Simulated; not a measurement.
# F-AlN-H chair bilayer (AB) in a perpendicular field, part 2 of 3

Wanted: the out-of-plane response of the F-AlN-H chair bilayer (AB). A positive field points along +c.

Plane-wave DFT, PBEsol-D3(BJ), built-in PAW.

So far. Step 2 (Relaxation): The lattice constant a goes from 3.168 to 3.123 Å.

## (3) Single point, field 0

A sawtooth potential applies the field, turning back in the middle of the vacuum. With the dipole correction the typed value is the field outside the slab. The induced dipole is small, so the SCF threshold is tight.

The cell differs from the one that the last finished run ended in (c 42.560 → 26.373 Å).

Contents of input.yaml:

```yaml
crystal:
  lattice:
    - [3.1232596954, 0.0, 0.0]
    - [-1.5616298477, 2.7048222389, 0.0]
    - [0.0, 0.0, 26.3728177656]
  atoms:
    - { symbol: H, position: [0.6666666667, 0.3333333333, 0.341260463] }
    - { symbol: "N", position: [0.6666666667, 0.3333333333, 0.3804337848] }
    - { symbol: Al, position: [0.3333333333, 0.6666666667, 0.4040623213] }
    - { symbol: F, position: [0.3333333333, 0.6666666667, 0.4664900228] }
    - { symbol: H, position: [0.0, 0.0, 0.5332956976] }
    - { symbol: "N", position: [0.0, 0.0, 0.5723440552] }
    - { symbol: Al, position: [0.6666666667, 0.3333333333, 0.5965969698] }
    - { symbol: F, position: [0.6666666667, 0.3333333333, 0.658739537] }
kpoints:
  mp_grid: { grid: [18, 18, 1] }
  band_path:
    path: [[0, 0, 0], [0.5, 0, 0], [0.33333333, 0.33333333, 0], [0, 0, 0]]
    npoints: 16
hamiltonian:
  xc: pbesol
  dispersion: d3bj
scf:
  occupations: { method: fermi_dirac, width: 0.05 }
  convergence: { dr2_threshold: 1.0e-10 }
efield:
  axis: 3
  dipole_correction: true
  ramp_position: 0.97
  ramp_width: 0.06
  amplitude: 0
output:
  dos: { projected: true, e_range: [-6, 5] }
  bader: true
  write_potential: true
  write_density: true
  volumetric_format: npy
  elf: true
```

The run is started by

```
$ dft run input.yaml --threads 2 --pin off --max-ram 3072MiB --backend cpu --events-out ev --progress --plain --runs-dir out
```

Numbers of over 12 decimals in the logs are rounded to 6 here.

Output:

```text
[...]
Crystal: 8 atoms, lattice volume = 222.794 Å³
Basis set: ecut = 420 eV, 4301 PW (Γ)
Bands: 24, of which v1, the nominal top of the filled ones, is band 16 counted from 1 (15 counted from 0)
Symmetry: 6 space group operations
[...]
k-points: 37 of 324 (time reversal used)
[...]
SCF iter   1: F=—  HF=-3446.130262 eV  |F-HF|=—  |Δ(HF+E_count)|=         —  Δρ=6.91e-3  dr2=5.34e-1  ethr=1.77e-3  p=-0.377 e·Å  D=-3.06e-1 V/Å  ΔV_dip=8.07 eV  dr2_dipole=2.28e-1  V_vac-E_F(+/−)=10.10/2.03 eV  ⟨swp⟩=9.5  Hψ=6153  notcnv=0  defer=21
efield: sawtooth ramp at fractional position 0.9700 (set: `efield.ramp_position`, or a place that a band, a saddle search or an elastic batch's reference lends), width 0.0600; the density the first Hamiltonian is built on has a dipole p = -0.377 e·Å; the dipole correction subtracts the counter field D = -3.06e-1 V/Å, which shifts the + side's vacuum level by +8.07 eV against the − side's; the planar-averaged density in the ramp window peaks in size at 1.3e-5 e/Å³
[...]
SCF iter   2: F=—  HF=-3456.249713 eV  |F-HF|=—  |Δ(HF+E_count)|=    1.01e1  Δρ=2.02e-1  dr2=9.27e2  ethr=1.67e-3  p=-0.752 e·Å  D=-6.10e-1 V/Å  ΔV_dip=16.10 eV  dr2_dipole=7.77e2  V_vac-E_F(+/−)=12.60/-3.50 eV  ⟨swp⟩=4.3  Hψ=2183  notcnv=0  defer=71  recentre
[...]
SCF iter  23: F=-3446.007759 eV  HF=-3446.007759 eV  |F-HF|=1.42e-10  |Δ(HF+E_count)|=   1.48e-9  Δρ=8.86e-8  dr2=2.58e-11  ethr=1.00e-12  p=-0.424 e·Å  D=-3.44e-1 V/Å  ΔV_dip=9.08 eV  dr2_dipole=1.81e-13  V_vac-E_F(+/−)=11.26/2.18 eV  ⟨swp⟩=15.0  Hψ=4112  notcnv=0
SCF 1 converged in 23 iterations: F = -3446.007759 eV  dr2 = 2.58e-11
[...]
NSCF: frozen V_eff on 49 k-points
efield: sawtooth ramp at fractional position 0.9700 (kept from the solve that this one continues, or follows in the run), width 0.0600; the density the first Hamiltonian is built on has a dipole p = -0.424 e·Å; the dipole correction subtracts the counter field D = -3.44e-1 V/Å, which shifts the + side's vacuum level by +9.08 eV against the − side's; the planar-averaged density in the ramp window peaks in size at 6.1e-6 e/Å³
[...]
SCF converged after 23 iterations
Free energy (F): -3446.007759 eV
[...]
Internal energy: -3445.994139 eV  (E = F + TS)
E sigma→0 (E₀):  -3446.000949 eV
Entropy (-TS):   -0.013620 eV (-1.703 meV/atom)
Fermi energy:    -2.713558 eV
Dipole field:    D = -0.344266 V/Å  (p = -0.423873 e·Å, saw-weighted, corrected)
Work function:   Φ+ = 11.2619 eV   Φ− = 2.1827 eV
Levels:          The Fermi level and band energies are counted from a zero that moves with the ramp; work functions are not
[...]
--- Band table (eV; the first three rows and the last of 37) ---
  k-point 0: bands = [... 12 lower, -3.0770, -3.0770, -3.0091, -2.7259, -2.7259, -1.0953, -0.0575, 0.8282, ... 4 higher]
  k-point 1: bands = [... 12 lower, -3.1798, -3.1054, -2.9220, -2.8221, -2.7335, -0.9984, 0.0307, 0.8951, ... 4 higher]
  k-point 2: bands = [... 12 lower, -3.5220, -3.1856, -3.0081, -2.7555, -2.6817, -0.7371, 0.2747, 1.0586, ... 4 higher]
  k-point 36: bands = [... 12 lower, -5.9663, -4.2237, -3.6628, -3.5777, 1.4799, 1.9541, 2.2378, 3.1426, ... 4 higher]
--- Bader charges: 8 sites ---
  site symbol  charge [e]  shift [e]
     0      H      0.3201     0.0038
     1      N     -2.0145     0.0032
     2     Al      2.4626     0.0019
     3      F     -0.8521     0.0012
     4      H      0.3876     0.0037
     5      N     -1.9746     0.0031
     6     Al      2.4630     0.0019
     7      F     -0.7921     0.0013
  estimated error of the sums over rays = 4.8e-4 e
```

Wall time 72 s (2 threads of Arm Neoverse V2, shared host); peak memory 0.52 GiB.

This step gave:

| Quantity | Value |
| --- | --- |
| energy at zero smearing | -3446.0009 eV |
| work function, upper face | 11.26 eV |
| work function, lower face | 2.183 eV |
| dipole along the normal | -0.4239 e·Å |
| step between the vacuum levels | 9.079 eV |

Running mean over a fixed 2.8 Å (it still follows the layers) of the planar mean; the ramp of the sawtooth is left out. The electron's electrostatic potential energy less the Fermi level by z:

z (Å), electron's electrostatic potential energy less the Fermi level (eV) and a bar from the least value:
```
        4        2.2 ###############
        5        2.1 ###############
        6        2.0 ###############
        7        1.7 ##############
        8        0.4 ############
        9       -3.7 #####
       10       -6.7 
       11       -6.5 
       12       -1.6 #########
       13        1.5 ##############
       14        0.4 ############
       15       -2.4 #######
       16       -2.3 #######
       17        2.8 ################
       18        7.4 ########################
       19       10.5 #############################
       20       11.3 ##############################
       21       11.3 ##############################
       22       11.3 ##############################
       23       11.3 ##############################
```

The density of states has structure finer than the step of the table below, so its rows give means over 0.2 eV, whole bins alone (the curve runs from -6 to 1.99 eV). Peaks (eV: height): -5.61: 10.2, -5.20: 8.22, -4.87: 9.22, -4.65: 9.53, -1.64: 10.4, -1.51: 14.0, -1.01: 8.65.

The density of states by energy, zero at the Fermi level; means over each step:

| energy (eV) | density of states (states/eV a cell) |
| --- | --- |
| -5.8 | 3.19 |
| -5.6 | 6.31 |
| -5.4 | 4.11 |
| -5.2 | 4.67 |
| -5.0 | 4.20 |
| -4.8 | 5.16 |
| -4.6 | 5.61 |
| -4.4 | 3.56 |
| -4.2 | 2.24 |
| -4.0 | 1.24 |
| -3.8 | 1.74 |
| -3.6 | 1.15 |
| -3.4 | 0.729 |
| -3.2 | 0.654 |
| -3.0 | 0.735 |
| -2.8 | 0.734 |
| -2.6 | 0.792 |
| -2.4 | 0.862 |
| -2.2 | 0.993 |
| -2.0 | 1.38 |
| -1.8 | 2.51 |
| -1.6 | 4.90 |
| -1.4 | 4.46 |
| -1.2 | 3.86 |
| -1.0 | 5.69 |
| -0.8 | 3.33 |
| -0.6 | 3.68 |
| -0.4 | 4.44 |
| -0.2 | 4.52 |
| 0.0 | 1.85 |
| 0.2 | 0.335 |
| 0.4 | 0.354 |
| 0.6 | 0.375 |
| 0.8 | 0.390 |
| 1.0 | 0.405 |
| 1.2 | 0.417 |
| 1.4 | 0.438 |
| 1.6 | 0.517 |
| 1.8 | 0.736 |

Projected DOS per atom over height of the atomic layer and energy from the Fermi level. Layers: H N Al F H N Al F from below.

Ten even steps from '0' (0.00 states/eV) to '9' (3.48 states/eV), each cell a mean:
```
00000000
00000000
00000000
00000000
00000000
00000102
00000209
00000206
00000408
00000308
00000105
00000100
00000100
00000100
00000100
00000200
00000200
02010410
03060300
02070100
04080000
02060000
```
Columns: height of the atomic layer (Å) from 9 to 17.4 (not evenly spaced); rows upwards: energy from the Fermi level (eV) from -5.96 to 1.96.

The electronic bands at the labelled points (eV, zero at the Fermi level):

| point | band 13 | band 14 | band 15 | band 16 | band 17 | band 18 | band 19 | band 20 |
| --- | --- | --- | --- | --- | --- | --- | --- | --- |
| Γ | -0.36 | -0.36 | -0.30 | -0.01 | -0.01 | 1.62 | 2.66 | 3.54 |
| halfway | -1.56 | -0.80 | -0.77 | -0.14 | 1.02 | 3.01 | 3.54 | 4.45 |
| M | -1.64 | -1.26 | -1.18 | -0.27 | 2.28 | 3.89 | 4.67 | 6.02 |
| halfway | -2.16 | -1.50 | -1.11 | -0.54 | 3.07 | 4.29 | 5.03 | 6.25 |
| K | -3.25 | -1.51 | -0.95 | -0.86 | 4.19 | 4.67 | 4.95 | 5.86 |
| halfway | -1.67 | -1.21 | -0.69 | -0.33 | 1.41 | 3.49 | 3.70 | 4.86 |
| Γ | -0.36 | -0.36 | -0.30 | -0.01 | -0.01 | 1.62 | 2.66 | 3.54 |

Valence density in the ca plane at fractional y = 0.333, with atoms of H and N and Al and F within 0.2 Å of it. It is the smooth field of the valence electrons, not physical close to the nuclei.

Values in units of 1e0 e/Å³, 5 rows by 16 columns, each cell a mean:
```
0.0 0.0 0.0 0.0 0.0 0.0 0.2 1.0 0.9 0.1 0.0 0.0 0.1 0.2 0.6 1.7
0.0 0.0 0.0 0.0 0.0 0.0 0.5 2.6 1.8 0.1 0.0 0.0 0.1 0.1 1.7 7.1
0.0 0.0 0.0 0.0 0.0 0.0 0.2 1.1 0.9 0.1 0.1 0.0 0.1 0.2 0.6 1.8
0.0 0.0 0.0 0.0 0.0 0.0 0.0 0.2 0.2 0.2 0.2 0.1 0.3 0.3 0.1 0.1
0.0 0.0 0.0 0.0 0.0 0.0 0.0 0.2 0.2 0.2 0.2 0.1 0.3 0.4 0.1 0.1
```
Columns run along c (16.0 Å, from fractional 0.09 to 0.70 of the cell), rows up along a (3.1 Å). Atoms in or near the plane, at fractional coordinates: H at (0.34, 0.67), N at (0.38, 0.67), Al at (0.60, 0.67), F at (0.66, 0.67).

ELF in the ca plane at fractional y = 0.333, with atoms of H and N and Al and F within 0.2 Å of it. It is the smooth field of the valence electrons, not physical close to the nuclei.

Ten even steps from '0' (0.00) to '9' (0.99), each cell a mean:
```
00000001234321001355688740011000013553135776
00000001234320003899757751000000001100057778
00000001234320004999713751000000000000057568
00000001234320003798767851000000001210057788
00000001234421000245688731122100014664125676
00000001234431000001345411355300135776201221
00000001234431000000112102466400245776300000
00000001234431000012356521345300135776201222
```
Columns run along c (16.0 Å, from fractional 0.09 to 0.70 of the cell), rows up along a (3.1 Å). Atoms in or near the plane, at fractional coordinates: H at (0.34, 0.67), N at (0.38, 0.67), Al at (0.60, 0.67), F at (0.66, 0.67).

Electrostatic potential energy in the ca plane at fractional y = 0.333, with atoms of H and N and Al and F within 0.2 Å of it. With pseudopotentials it is smooth inside the atoms' cores, unlike the true potential.

Values in eV, 5 rows by 16 columns, each cell a mean:
```
  3   2   2   1   0  -5 -17  -8   0   3   2  -6 -16  -9  -6   6
  3   2   2   1   0 -24 -37 -16   1   3   2 -11  -9 -27 -25   6
  3   2   2   1   0  -5 -18  -9   0   3   2  -6 -15 -10  -6   6
  3   2   2   1   1   0  -5 -11  -2   2   2  -1  -3   2   6   7
  3   2   2   1   1   0  -4 -11  -2   2   2  -1  -3   2   6   7
```
Columns run along c (16.0 Å, from fractional 0.13 to 0.74 of the cell; values clipped at the 3rd and 97th percentile), rows up along a (3.1 Å). Atoms in or near the plane, at fractional coordinates: H at (0.34, 0.67), N at (0.38, 0.67), Al at (0.60, 0.67), F at (0.66, 0.67).

The work function of the upper face is 11.26 eV.

## (4) Single point, field 0.03 V/Å

input.yaml, as its differences from that of step 3:

```diff
@@ -30,6 +30,4 @@
   ramp_width: 0.06
-  amplitude: 0
+  amplitude: 0.03
 output:
-  dos: { projected: true, e_range: [-6, 5] }
-  bader: true
   write_potential: true
@@ -37,2 +35 @@
   volumetric_format: npy
-  elf: true
```

Output:

```text
[...]
Crystal: 8 atoms, lattice volume = 222.794 Å³
Basis set: ecut = 420 eV, 4301 PW (Γ)
Bands: 24, of which v1, the nominal top of the filled ones, is band 16 counted from 1 (15 counted from 0)
Symmetry: 6 space group operations
[...]
k-points: 37 of 324 (time reversal used)
[...]
k-point 0: bands = [... 12 lower, -3.1023, -3.1023, -3.0390, -2.7516, -2.7516, -1.1645, -0.1405, 0.8092, ... 4 higher]
  k-point 1: bands = [... 12 lower, -3.2056, -3.1309, -2.9522, -2.8475, -2.7591, -1.0693, -0.0508, 0.8763, ... 4 higher]
  k-point 2: bands = [... 12 lower, -3.5482, -3.2112, -3.0326, -2.7809, -2.7130, -0.8121, 0.1978, 1.0363, ... 4 higher]
  k-point 36: bands = [... 12 lower, -5.9927, -4.2464, -3.6867, -3.6015, 1.4617, 1.9350, 2.2176, 3.1195, ... 4 higher]
[key lines of the parts left out:]
SCF converged after 34 iterations
Free energy (F): -3445.995291 eV
Fermi energy:    -2.740105 eV
Dipole field:    D = -0.330825 V/Å  (p = -0.407324 e·Å, saw-weighted, corrected)
```

The job ended after 40 s (2 threads; peak memory 0.52 GiB).

The dipole is -0.407 e·Å, 0.0165 e·Å from its value without field.

## (5) Atoms held, field -0.03 V/Å

input.yaml, as its differences from that of step 4:

```diff
@@ -30,3 +30,3 @@
   ramp_width: 0.06
-  amplitude: 0.03
+  amplitude: -0.03
 output:
```

Output:

```text
[...]
Crystal: 8 atoms, lattice volume = 222.794 Å³
Basis set: ecut = 420 eV, 4301 PW (Γ)
Bands: 24, of which v1, the nominal top of the filled ones, is band 16 counted from 1 (15 counted from 0)
Symmetry: 6 space group operations
[...]
k-points: 37 of 324 (time reversal used)
[...]
k-point 0: bands = [... 12 lower, -3.0521, -3.0521, -2.9796, -2.7006, -2.7006, -1.0287, 0.0259, 0.8464, ... 4 higher]
  k-point 1: bands = [... 12 lower, -3.1545, -3.0805, -2.8922, -2.7971, -2.7083, -0.9302, 0.1126, 0.9131, ... 4 higher]
  k-point 2: bands = [... 12 lower, -3.4962, -3.1604, -2.9841, -2.7305, -2.6507, -0.6649, 0.3518, 1.0796, ... 4 higher]
  k-point 36: bands = [... 12 lower, -5.9404, -4.2015, -3.6393, -3.5544, 1.4975, 1.9726, 2.2574, 3.1653, ... 4 higher]
[key lines of the parts left out:]
SCF converged after 30 iterations
Free energy (F): -3446.020722 eV
Fermi energy:    -2.687402 eV
Dipole field:    D = -0.357624 V/Å  (p = -0.440320 e·Å, saw-weighted, corrected)
```

It took 37 s on 2 threads; peak memory 0.52 GiB; 73 s of CPU time.

The dipole is -0.440 e·Å, -0.0164 e·Å from its value without field.

## (6) Single point, field 0.15 V/Å

input.yaml, as its differences from that of step 5:

```diff
@@ -30,3 +30,3 @@
   ramp_width: 0.06
-  amplitude: -0.03
+  amplitude: 0.15
 output:
```

Output:

```text
[...]
Crystal: 8 atoms, lattice volume = 222.794 Å³
Basis set: ecut = 420 eV, 4301 PW (Γ)
Bands: 24, of which v1, the nominal top of the filled ones, is band 16 counted from 1 (15 counted from 0)
Symmetry: 6 space group operations
[...]
k-points: 37 of 324 (time reversal used)
[...]
k-point 0: bands = [... 12 lower, -3.2079, -3.2079, -3.1625, -2.8585, -2.8585, -1.4475, -0.3987, 0.7266, ... 4 higher]
  k-point 1: bands = [... 12 lower, -3.3127, -3.2367, -3.0769, -2.9530, -2.8656, -1.3577, -0.3037, 0.7943, ... 4 higher]
  k-point 2: bands = [... 12 lower, -3.6570, -3.3178, -3.1345, -2.8867, -2.8420, -1.1130, -0.0411, 0.9436, ... 4 higher]
  k-point 36: bands = [... 12 lower, -6.1021, -4.3413, -3.7868, -3.7011, 1.3817, 1.8534, 2.1321, 3.0229, ... 4 higher]
[key lines of the parts left out:]
SCF converged after 39 iterations
Free energy (F): -3445.950415 eV
Fermi energy:    -2.850085 eV
Dipole field:    D = -0.276277 V/Å  (p = -0.340162 e·Å, saw-weighted, corrected)
```

Wall time 41 s (2 threads); peak memory 0.52 GiB; 82 s of CPU time.

The dipole is -0.340 e·Å, 0.0837 e·Å from its value without field.

## (7) Atoms held, field 0.25 V/Å

input.yaml, as its differences from that of step 6:

```diff
@@ -30,3 +30,3 @@
   ramp_width: 0.06
-  amplitude: 0.15
+  amplitude: 0.25
 output:
```

Output:

```text
[...]
Crystal: 8 atoms, lattice volume = 222.794 Å³
Basis set: ecut = 420 eV, 4301 PW (Γ)
Bands: 24, of which v1, the nominal top of the filled ones, is band 16 counted from 1 (15 counted from 0)
Symmetry: 6 space group operations
[...]
k-points: 37 of 324 (time reversal used)
[...]
k-point 0: bands = [... 12 lower, -3.3023, -3.3023, -3.2717, -2.9538, -2.9538, -1.7179, -0.6403, 0.6460, ... 4 higher]
  k-point 1: bands = [... 12 lower, -3.4085, -3.3314, -3.1872, -3.0471, -2.9606, -1.6328, -0.5418, 0.7141, ... 4 higher]
  k-point 2: bands = [... 12 lower, -3.7540, -3.4130, -3.2259, -2.9810, -2.9555, -1.3984, -0.2706, 0.8376, ... 4 higher]
  k-point 36: bands = [... 12 lower, -6.1996, -4.4268, -3.8766, -3.7905, 1.3039, 1.7761, 2.0523, 2.9351, ... 4 higher]
[key lines of the parts left out:]
SCF converged after 32 iterations
Free energy (F): -3445.919267 eV
Fermi energy:    -2.947675 eV
Dipole field:    D = -0.229468 V/Å  (p = -0.282529 e·Å, saw-weighted, corrected)
```

Elapsed: 39 s, on 2 threads; peak memory 0.52 GiB.

The dipole is -0.283 e·Å, 0.141 e·Å from its value without field.

## (8) Single point, field -0.25 V/Å

input.yaml, as its differences from that of step 7:

```diff
@@ -30,4 +30,6 @@
   ramp_width: 0.06
-  amplitude: 0.25
+  amplitude: -0.25
 output:
+  dos: { projected: true, e_range: [-6, 5] }
+  bader: true
   write_potential: true
@@ -35 +37,2 @@
   volumetric_format: npy
+  elf: true
```

Output:

```text
[...]
Crystal: 8 atoms, lattice volume = 222.794 Å³
Basis set: ecut = 420 eV, 4301 PW (Γ)
Bands: 24, of which v1, the nominal top of the filled ones, is band 16 counted from 1 (15 counted from 0)
Symmetry: 6 space group operations
[...]
k-points: 37 of 324 (time reversal used)
[...]
--- Bader charges: 8 sites ---
  site symbol  charge [e]  shift [e]
     0      H      0.3312     0.0038
     1      N     -2.0125     0.0032
     2     Al      2.4626     0.0019
     3      F     -0.8517     0.0012
     4      H      0.3865     0.0037
     5      N     -1.9764     0.0031
     6     Al      2.4633     0.0019
     7      F     -0.8029     0.0013
  estimated error of the sums over rays = 4.6e-4 e
[key lines of the parts left out:]
SCF converged after 30 iterations
Free energy (F): -3446.130647 eV
Fermi energy:    -2.506649 eV
Dipole field:    D = -0.453388 V/Å  (p = -0.558228 e·Å, saw-weighted, corrected)
```

The job ended after 80 s (2 threads; peak memory 0.52 GiB; 2.6 min of CPU time).

The dipole is -0.558 e·Å, -0.134 e·Å from its value without field.

## (9) Response, atoms held

This step: plane-wave DFT, PBEsol-D3(BJ), built-in PAW; response to a field along the normal, atoms held.

The dipoles give the slope, and the difference of two potentials shows where the field is screened.

This step gave:

```
equivalent conductor thickness p/(ε₀AE) : 11.78 Å
distance between the outer atoms        : 8.373 Å
```

Dipole of the cell against applied field:

| applied field (V/Å) | dipole of the cell (e·Å) |
| --- | --- |
| -0.250 | -0.558 |
| -0.030 | -0.440 |
| 0.000 | -0.424 |
| 0.030 | -0.407 |
| 0.150 | -0.340 |
| 0.250 | -0.283 |

Local field over the applied field, running mean. From the potentials at -0.03 and 0.03 V/Å; running mean over 2.5 Å. Table of local field over applied field by z:

| z (Å) | local field over applied field |
| --- | --- |
| 4.5 | 0.902 |
| 5.0 | 0.839 |
| 5.5 | 0.748 |
| 6.0 | 0.628 |
| 6.5 | 0.482 |
| 7.0 | 0.324 |
| 7.5 | 0.174 |
| 8.0 | 0.0573 |
| 8.5 | -0.0164 |
| 9.0 | -0.0509 |
| 9.5 | -0.0560 |
| 10.0 | -0.0523 |
| 10.5 | -0.0497 |
| 11.0 | -0.0516 |
| 11.5 | -0.0593 |
| 12.0 | -0.0735 |
| 12.5 | -0.0824 |
| 13.0 | -0.0863 |
| 13.5 | -0.0870 |
| 14.0 | -0.0760 |
| 14.5 | -0.0464 |
| 15.0 | -0.00983 |
| 15.5 | 0.0201 |
| 16.0 | 0.0534 |
| 16.5 | 0.137 |
| 17.0 | 0.269 |
| 17.5 | 0.436 |
| 18.0 | 0.620 |
| 18.5 | 0.797 |
| 19.0 | 0.916 |
| 19.5 | 0.975 |
| 20.0 | 0.994 |
| 20.5 | 0.999 |
| 21.0 | 1.000 |
| 21.5 | 1.00 |
| 22.0 | 1.00 |

(Continued in part 3 of 3.)

[Logs are printed without paths, hosts, clocks, repeated set-up lines and the standing remarks that a program may print on its own settings, such as how far it seeks lower states.]

[Hosts, paths, dates, database ids (printed as entryN), source tags and the programs' standing remarks are cut or masked in the printed files.]

[Maps of the electrostatic potential energy from the program leave out the sawtooth potential of an applied field or a dipole correction, so their vacuum need not be flat; planar profiles and work functions include it.]

[The density of states shown here was stored with 400 of the rows of the run's finer table, so its peaks can read low, often by over a quarter, or be missed, and its means over a window can be off by a tenth or more.]
